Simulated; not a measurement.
# V/AlN/V: the effect of an inserted layer, part 3 of 7

The clean V/AlN/V junction against two with a changed interface. Both electrodes are V bcc(001); the barrier is AlN rock salt(001) (non-polar). In the first transport cell, after relaxation, the nearest pair of electrode and barrier is V–N at 1.99 Å, along the normal, at the lower face and V–N at 1.99 Å, along the normal, at the upper one. Added layers are forced onto the same net, whatever their own spacing. All share a net of side 2.98 Å, which strains the lower electrode by +0.0 % and the barrier by +3.5 %, against typed lattice constants near PBE's. The first steps treat the bulk electrodes alone.

PBE DFT, plane waves, PAW files (the session's first sound run).

So far. Step 3 (Relaxing the interfaces, 16 atoms): The largest force component on a free atom ends at 0.039 eV/Å. At one or more of this run's solves the program warned of density in the dipole ramp over its bound, where dipole, forces and levels can be off.

### 4. Transmission over a wide range of energy, atomic planes in the barrier 4, gap between the electrodes 9.87 Å

This step: PBE DFT, plane waves, PAW files; ballistic transmission by layer matching between semi-infinite leads.

System of this step: V/AlN/V. The cell holds 30 atoms: 22 V, 4 N and 4 Al. Its edges and angles: a = 2.980 Å, b = 2.980 Å, c = 53.704 Å, α = 90.0°, β = 90.0°, γ = 90.0°. Regions: left electrode, 11 atoms (11 V); barrier, 8 atoms (4 N and 4 Al); right electrode, 11 atoms (11 V). Vacuum lies along c.

The relaxed core is set between ideal electrode layers (this cell holds 4 atomic planes between the electrodes; where that differs from the relaxed slab, whole periods were copied in or cut out without a new relaxation), which the solver continues as semi-infinite leads. A wide energy window on a coarse mesh (12×12) shows where the Fermi level lies against the barrier's bands; the projected density of states shows how far the metals' states reach in.

File input.yaml:

```yaml
crystal:
  lattice:
    - [2.98, 0.0, 0.0]
    - [0.0, 2.98, 0.0]
    - [0.0, 0.0, 53.7041583436]
  atoms:
    - { symbol: V, position: [0.0, 0.0, 0.1303437241] }
    - { symbol: V, position: [0.5, 0.5, 0.1584438671] }
    - { symbol: V, position: [0.0, 0.0, 0.1865440101] }
    - { symbol: V, position: [0.5, 0.5, 0.214644153] }
    - { symbol: V, position: [0.0, 0.0, 0.242744296] }
    - { symbol: V, position: [0.5, 0.5, 0.2708444389] }
    - { symbol: V, position: [0.0, 0.0, 0.2989445819] }
    - { symbol: V, position: [0.5, 0.5, 0.3270447249] }
    - { symbol: V, position: [0.0, 0.0, 0.3551448678] }
    - { symbol: V, position: [0.5, 0.5, 0.3832450108] }
    - { symbol: V, position: [0.0, 0.0, 0.4081417691] }
    - { symbol: "N", position: [0.0, 0.0, 0.4452431804] }
    - { symbol: Al, position: [0.5, 0.5, 0.4436948054] }
    - { symbol: "N", position: [0.5, 0.5, 0.4813049688] }
    - { symbol: Al, position: [0.0, 0.0, 0.4817195881] }
    - { symbol: "N", position: [0.0, 0.0, 0.5186951194] }
    - { symbol: Al, position: [0.5, 0.5, 0.5182804981] }
    - { symbol: "N", position: [0.5, 0.5, 0.5547569045] }
    - { symbol: Al, position: [0.0, 0.0, 0.5563052893] }
    - { symbol: V, position: [0.5, 0.5, 0.5918583082] }
    - { symbol: V, position: [0.0, 0.0, 0.6167549892] }
    - { symbol: V, position: [0.5, 0.5, 0.6448551322] }
    - { symbol: V, position: [0.0, 0.0, 0.6729552751] }
    - { symbol: V, position: [0.5, 0.5, 0.7010554181] }
    - { symbol: V, position: [0.0, 0.0, 0.7291555611] }
    - { symbol: V, position: [0.5, 0.5, 0.757255704] }
    - { symbol: V, position: [0.0, 0.0, 0.785355847] }
    - { symbol: V, position: [0.5, 0.5, 0.8134559899] }
    - { symbol: V, position: [0.0, 0.0, 0.8415561329] }
    - { symbol: V, position: [0.5, 0.5, 0.8696562759] }
kpoints:
  mp_grid: { grid: [10, 10, 1] }
scf:
  occupations: { method: fermi_dirac, width: 0.1 }
  max_iter: 150
hamiltonian:
  xc: pbe
output:
  transmission:
    kmesh: [12, 12]
    e_range: [-2.5, 2.5]
    de: 0.1
    leads: [[4, 5], [24, 25]]
  dos: { projected: true, e_range: [-6, 5], de: 0.05 }
  write_potential: true
  write_density: true
  volumetric_format: npy
```

Command:

```console
dft run input.yaml --threads 4 --pin off --max-ram 10240MiB --backend cpu --events-out ev --progress --plain --runs-dir out
```

Numbers of over 12 decimals in the logs are rounded to 6 here.

Output:

```text
Warning: the atoms were moved onto the symmetric positions of the space group found under crystal.symmetry.tolerance 1.0e-5 (fractional; no operation is sought that the atoms, as they stand in a round, miss by more than twice it, and no atom is moved by as much as it), and the run uses the moved positions. Before a round's move an operation carried an atom to 3.54e-6 Å from where it should land, the largest such dist [...]
[...]
Crystal: 30 atoms, lattice volume = 476.914 Å³
Basis set: ecut = 420 eV, 9015 PW (Γ)
Bands: 191, of which v1, the nominal top of the filled ones, is band 159 counted from 1 (158 counted from 0)
Symmetry: 16 space group operations
[...]
k-points: 21 of 100
[...]
SCF iter   1: F=—  HF=-67766.152044 eV  |F-HF|=—  |Δ(HF+E_count)|=         —  Δρ=3.58e-2  dr2=1.58e2  ethr=1.77e-3  ⟨swp⟩=8.4  Hψ=16508  notcnv=0
[...]
SCF iter  11: F=-67765.012630 eV  HF=-67765.012630 eV  |F-HF|=2.98e-8  |Δ(HF+E_count)|=   3.02e-8  Δρ=2.00e-6  dr2=3.55e-8  ethr=3.14e-11  ⟨swp⟩=16.0  Hψ=11912  notcnv=0
SCF 1 converged in 11 iterations: F = -67765.012630 eV  dr2 = 3.55e-8
[...]
transmission: 98 of 980 steps passed
transmission: 199 of 980 steps passed
[...]
transmission: 980 of 980 steps passed
WARN: The output density's exchange-correlation potential varies sharply where the density is thin. Do not read a vacuum level from v_tot or v_xc, or from such a field of the output density. On a cell that repeats whose density bears no net charge and no dipole along the vacuum's axis use v_es (v_loc + v_h of the components); under efield.dipole_correction with no amplitude use v_es + v_field, which holds any externa [...]
SCF converged after 11 iterations
Free energy (F): -67765.012630 eV
[...]
Internal energy: -67763.870206 eV  (E = F + TS)
E sigma→0 (E₀):  -67764.441418 eV
Entropy (-TS):   -1.142424 eV (-38.081 meV/atom)
Fermi energy:    11.354219 eV
[...]
--- Band table (eV; the first three rows and the last of 21) ---
  k-point 0: bands = [... 155 lower, 11.7219, 11.7662, 11.7662, 11.7702, 11.7702, 11.8647, 11.8647, 11.8988, ... 28 higher]
  k-point 1: bands = [... 155 lower, 11.6476, 11.6765, 11.6768, 11.7227, 11.7251, 11.8268, 11.8272, 11.8389, ... 28 higher]
  k-point 2: bands = [... 155 lower, 11.4145, 11.4416, 11.4417, 11.5921, 11.5934, 11.6937, 11.6937, 11.7905, ... 28 higher]
  k-point 20: bands = [... 155 lower, 11.0632, 11.0801, 11.0801, 11.6841, 11.6841, 11.7069, 11.7069, 12.4041, ... 28 higher]
--- Transmission ---
  basis      : 69 plane waves across, 35 finite elements along
  points     : 28, standing for a mesh of 12 x 12
  energies   : 51 from -2.500000 to 2.500000 eV about the Fermi level, 0.100000 eV apart; the leads are filled to 0.000000 eV, and channels, transmission and decay are at 0.000000 eV
  crystal 0  : V1, at the sites [4, 5], period 1.5091 Å, over 15.09 Å; its Hamiltonian steps by up to 16.5 meV
    offset         : up to 0.0000 Å between an atom of the period and one for which it stands
    channels       : 2.437500e0 a spin
    conductance    : none, the energies end too early or step too widely for 300 K: set another output.transmission.e_range or a lower de, or, where they end at an eighth of basis.ecutwfc, a higher one
    slowest decay  : 0.1270 /Å at (0.4167, 0.2500)
[...]
channels       : 2.381944e0 a spin
[...]
slowest decay  : 0.1287 /Å at (0.4167, 0.2500)
  junction   : crystal 0 to crystal 1, 14.49 to 39.10 Å
    transmission   : 2.898588e-3 a spin
[...]
```

It took 2.4 min on 4 threads of AMD EPYC 7R13 (Zen 3), shared host; peak memory 3.5 GiB; 9.4 min of CPU time.

This step gave:

```yaml
free_energy: -67765.0126 eV
fermi_energy: 11.35 eV
level_to_which_the_leads_are_filled: 0 eV from the Fermi level
transmission_at_the_fermi_level_a_spin_zone_mean: 0.002899
channels_of_the_lower_lead: 2.438
channels_of_the_upper_lead: 2.382
potential_step_in_the_lower_lead: 16.5 meV
potential_step_in_the_upper_lead: 6.8 meV
```

One spin. Transmission, zone mean against energy, zero at the Fermi level:

```
energy (eV)  transmission, zone mean
      -2.50                   0.0910
      -2.30                   0.0288
      -2.20                   0.0136
      -2.00                  0.00972
      -1.80                  0.00559
      -1.60                  0.00384
      -1.50                  0.00701
      -1.30                  0.00565
      -1.10                  0.00715
      -0.90                  0.00595
      -0.80                  0.00724
      -0.60                  0.00701
      -0.40                  0.00562
      -0.30                  0.00352
      -0.10                  0.00291
       0.00                  0.00290
       0.10                  0.00271
       0.30                  0.00524
       0.40                   0.0851
       0.60                  0.00158
       0.80                  0.00139
       0.90                  0.00153
       1.10                  0.00170
       1.30                   8.0e-4
       1.50                  0.00135
       1.60                  0.00131
       1.80                  0.00125
       2.00                  0.00128
       2.20                  0.00372
       2.30                   0.0510
       2.50                   0.0648
```

One spin. Table of open channels, zone mean by energy, zero at the Fermi level:

```
energy (eV)  lower lead  upper lead
      -2.50        1.62        1.62
      -2.40        1.53        1.53
      -2.20        1.77        1.77
      -2.10        1.38        1.38
      -2.00        1.16        1.22
      -1.80        1.02        1.02
      -1.70       0.854       0.854
      -1.60       0.799       0.799
      -1.40       0.660       0.660
      -1.30        1.08        1.08
      -1.10        1.74        1.74
      -1.00        1.97        1.97
      -0.90        1.88        1.88
      -0.70        2.30        2.30
      -0.60        2.08        2.08
      -0.50        2.35        2.35
      -0.30        2.52        2.52
      -0.20        2.85        2.85
      -0.10        2.80        2.80
       0.00        2.44        2.38
       0.10        2.35        2.30
       0.20        2.08        2.08
       0.30        1.74        1.74
       0.50        1.10        1.10
       0.60        1.18        1.18
       0.70        1.10        1.07
       0.90        1.04        1.04
       1.00        1.04        1.04
       1.10        1.12        1.18
       1.30        1.18        1.12
       1.40        1.07        1.07
       1.60        1.79        1.79
       1.70        2.01        2.07
       1.80        2.25        2.25
       2.00        2.42        2.53
       2.10        2.58        2.58
       2.20        2.47        2.47
       2.40        2.27        2.16
       2.50        2.14        2.11
```

Transmission over k1 and k2. At 0.0000 eV from the Fermi level.

Ten even steps from '_' (0.00 × 1e-2) to '@' (1.89 × 1e-2):
```
**--______++==++______--
__________..%%..________
____________--__________
________________________
==++..______________..++
--==%%--__________--%%==
==++..______________..++
________________________
____________--__________
__________..%%..________
**--______++==++______--
@@**______==--==______**
```
Columns: k1 (b1) from -0.5 to 0.417; rows upwards: k2 (b2) from -0.5 to 0.417.

Open channels of the lower lead over k1 and k2. At 0.0000 eV from the Fermi level.

Values, 12 rows by 12 columns:
```
2.00 2.00 2.00 0.00 3.00 4.00 5.00 4.00 3.00 0.00 2.00 2.00
2.00 2.00 1.00 1.00 1.00 5.00 5.00 5.00 1.00 1.00 1.00 2.00
2.00 0.00 1.00 2.00 2.00 3.00 3.00 3.00 2.00 2.00 1.00 0.00
2.00 3.00 1.00 2.00 2.00 3.00 3.00 3.00 2.00 2.00 1.00 3.00
4.00 4.00 5.00 3.00 3.00 1.00 1.00 1.00 3.00 3.00 5.00 4.00
4.00 5.00 5.00 3.00 3.00 1.00 1.00 1.00 3.00 3.00 5.00 5.00
4.00 4.00 5.00 3.00 3.00 1.00 1.00 1.00 3.00 3.00 5.00 4.00
2.00 3.00 1.00 2.00 2.00 3.00 3.00 3.00 2.00 2.00 1.00 3.00
2.00 0.00 1.00 2.00 2.00 3.00 3.00 3.00 2.00 2.00 1.00 0.00
2.00 2.00 1.00 1.00 1.00 5.00 5.00 5.00 1.00 1.00 1.00 2.00
2.00 2.00 2.00 0.00 3.00 4.00 5.00 4.00 3.00 0.00 2.00 2.00
2.00 2.00 2.00 2.00 2.00 4.00 4.00 4.00 2.00 2.00 2.00 2.00
```
Columns: k1 (b1) from -0.5 to 0.417; rows upwards: k2 (b2) from -0.5 to 0.417.

Projected DOS an atom over height of the atomic layer and energy from the Fermi level. Layers: V V V V V V V V V V V AlN AlN AlN AlN V V V V V V V V V V V; projections on atoms miss part of the total, and the computed bands can run out at the top of the range; a column is the mean of 2 neighbouring layers, the last of those left over.

Ten even steps from '_' (0.01 states/eV) to '@' (2.15 states/eV), each cell a mean:
```
++::....::::__::::....::++
%%--::::--**__**--::::--%%
@@========##__##========@@
####@@@@++::__::++@@@@####
%%%%@@@@##--__--##@@@@%%%%
##%%%%%%##--__--##%%%%%%##
%%@@@@@@@@--__--@@@@@@@@%%
%%++++++**::__::**++++++%%
==--::--==--__--==--::--==
++========::__::========++
##******++::__::++******##
==++++++++--..--++++++++==
::====--==::::::==--====::
..::::::--::::::--::::::..
............::............
__________..--..__________
__________::--::__________
__________..::..__________
__________..::..__________
__________......__________
__________......__________
__________......__________
```
Columns: height of the atomic layer (Å) from 7.75 to 46.0 (not evenly spaced); rows upwards: energy from the Fermi level (eV) from -6 to 1.05.

At the Fermi level the transmission is 0.0029, as a zone mean for one spin on this coarse mesh. At the Fermi level the layers of this cell's barrier hold from 0.011 to 0.085 states an eV and atom. In the worse lead the potential repeats within 16 meV, which the program lets pass.

### 5. Conductance, atomic planes in the barrier 4, gap between the electrodes 9.87 Å

The conductance needs T(E) within ten thermal energies of the Fermi level, on steps under 1.5 kT, and a finer mesh (24×24), since the current can rest on few wavevectors.

input.yaml: that of step 4 with these lines changed.

```diff
@@ -45,9 +45,5 @@
   transmission:
-    kmesh: [12, 12]
-    e_range: [-2.5, 2.5]
-    de: 0.1
+    kmesh: [24, 24]
+    e_range: [-0.26, 0.27]
+    de: 0.0375
     leads: [[4, 5], [24, 25]]
-  dos: { projected: true, e_range: [-6, 5], de: 0.05 }
-  write_potential: true
-  write_density: true
-  volumetric_format: npy
```

Output:

```text
[...]
Crystal: 30 atoms, lattice volume = 476.914 Å³
Basis set: ecut = 420 eV, 9015 PW (Γ)
Bands: 191, of which v1, the nominal top of the filled ones, is band 159 counted from 1 (158 counted from 0)
Symmetry: 16 space group operations
[...]
k-points: 21 of 100
[...]
SCF iter   1: F=—  HF=-67766.152044 eV  |F-HF|=—  |Δ(HF+E_count)|=         —  Δρ=3.58e-2  dr2=1.58e2  ethr=1.77e-3  ⟨swp⟩=8.4  Hψ=16508  notcnv=0
[...]
SCF iter  11: F=-67765.012630 eV  HF=-67765.012630 eV  |F-HF|=2.98e-8  |Δ(HF+E_count)|=   3.02e-8  Δρ=2.00e-6  dr2=3.55e-8  ethr=3.14e-11  ⟨swp⟩=16.0  Hψ=11912  notcnv=0
SCF 1 converged in 11 iterations: F = -67765.012630 eV  dr2 = 3.55e-8
[...]
transmission: 319 of 3185 steps passed
transmission: 642 of 3185 steps passed
[...]
transmission: 3185 of 3185 steps passed
SCF converged after 11 iterations
Free energy (F): -67765.012630 eV
[...]
Internal energy: -67763.870206 eV  (E = F + TS)
E sigma→0 (E₀):  -67764.441418 eV
Entropy (-TS):   -1.142424 eV (-38.081 meV/atom)
Fermi energy:    11.354219 eV
[...]
--- Band table (eV; the first three rows and the last of 21) ---
  k-point 0: bands = [... 155 lower, 11.7219, 11.7662, 11.7662, 11.7702, 11.7702, 11.8647, 11.8647, 11.8988, ... 28 higher]
  k-point 1: bands = [... 155 lower, 11.6476, 11.6765, 11.6768, 11.7227, 11.7251, 11.8268, 11.8272, 11.8389, ... 28 higher]
  k-point 2: bands = [... 155 lower, 11.4145, 11.4416, 11.4417, 11.5921, 11.5934, 11.6937, 11.6937, 11.7905, ... 28 higher]
  k-point 20: bands = [... 155 lower, 11.0632, 11.0801, 11.0801, 11.6841, 11.6841, 11.7069, 11.7069, 12.4041, ... 28 higher]
--- Transmission ---
  basis      : 69 plane waves across, 35 finite elements along
  points     : 91, standing for a mesh of 24 x 24
  filling    : by the input's occupations and mesh, since the crystals that have channels conduct as metals do. If one of these is a semiconductor, that mesh has misplaced its level
[...]
filled         : 4.5 meV over the level at which it is neutral
    channels       : 2.512153e0 a spin
    conductance    : 2.1918e15 S/m² at 300 K; may be off by some 0.0 % by where its bands' edges are placed, 2.9 % from the k-mesh, 0.4 % from the distance to neutral
    slowest decay  : 0.0294 /Å at (0.5000, 0.2917)
[...]
filled         : 7.6 meV over the level at which it is neutral
    channels       : 2.484375e0 a spin
[...]
slowest decay  : 0.0544 /Å at (0.5000, 0.2917)
  junction   : crystal 0 to crystal 1, 14.49 to 39.10 Å
    transmission   : 2.870648e-3 a spin
[...]
```

Wall time 4.1 min (4 threads); peak memory 2.9 GiB.

Numbers from this step:

| Item | Value |
| --- | --- |
| transmission at the Fermi level (a spin, zone mean) | 0.002871 |
| channels of the lower lead | 2.512 |
| channels of the upper lead | 2.484 |
| ballistic conductance of the lower lead | 2.19e15 S/m² |
| ballistic conductance of the upper lead | 2.18e15 S/m² |

One spin. Transmission, zone mean against energy, zero at the Fermi level:

```
energy (eV)  transmission, zone mean
     -0.260                  0.00724
     -0.223                  0.00529
     -0.185                  0.00579
     -0.147                  0.00467
     -0.110                  0.00472
     -0.072                  0.00331
     -0.035                  0.00303
      0.003                  0.00287
      0.040                  0.00271
      0.077                  0.00258
      0.115                  0.00250
      0.152                  0.00244
      0.190                  0.00245
      0.228                  0.00246
      0.265                   0.0155
```

One spin. Open channels, zone mean against energy, zero at the Fermi level:

```
energy (eV)  lower lead  upper lead
     -0.260        2.64        2.67
     -0.223        2.87        2.87
     -0.185        2.82        2.80
     -0.147        2.79        2.80
     -0.110        2.83        2.83
     -0.072        2.69        2.71
     -0.035        2.57        2.59
      0.003        2.51        2.48
      0.040        2.39        2.39
      0.077        2.32        2.33
      0.115        2.19        2.19
      0.152        2.12        2.10
      0.190        2.03        2.03
      0.228        1.96        1.95
      0.265        1.86        1.86
```

Transmission over k1 and k2. At 0.0025 eV from the Fermi level.

Ten even steps from '0' (0.00 × 1e-2) to '9' (1.90 × 1e-2):
```
985200000254445200000258
653100000055455000000135
321000000036563000000012
000000000016861000000000
000000000003830000000000
000000000001310000000000
000000000000000000000000
000000000000000000000000
220000000000100000000002
455310000000000000001355
345663100000000000136654
344588300100000100388544
345663100000000000136654
455310000000000000001355
220000000000100000000002
000000000000000000000000
000000000000000000000000
000000000001310000000000
000000000003830000000000
000000000016861000000000
321000000036563000000012
653100000055455000000135
985200000254445200000258
996300000243334200000369
```
Columns: k1 (b1) from -0.5 to 0.458; rows upwards: k2 (b2) from -0.5 to 0.458.

The program gives no conductance here: it finds the energies too few or too far apart for a thermal average of this T(E). In the worse lead the potential repeats within 16 meV, which the program lets pass.

(Part 3 of 7 ends here.)

[Logs are printed without paths, hosts, clocks, repeated set-up lines and the standing remarks that a program may print on its own settings, such as how far it seeks lower states.]

[Hosts, paths, dates, database ids (printed as entryN), source tags and the programs' standing remarks are cut or masked in the printed files.]
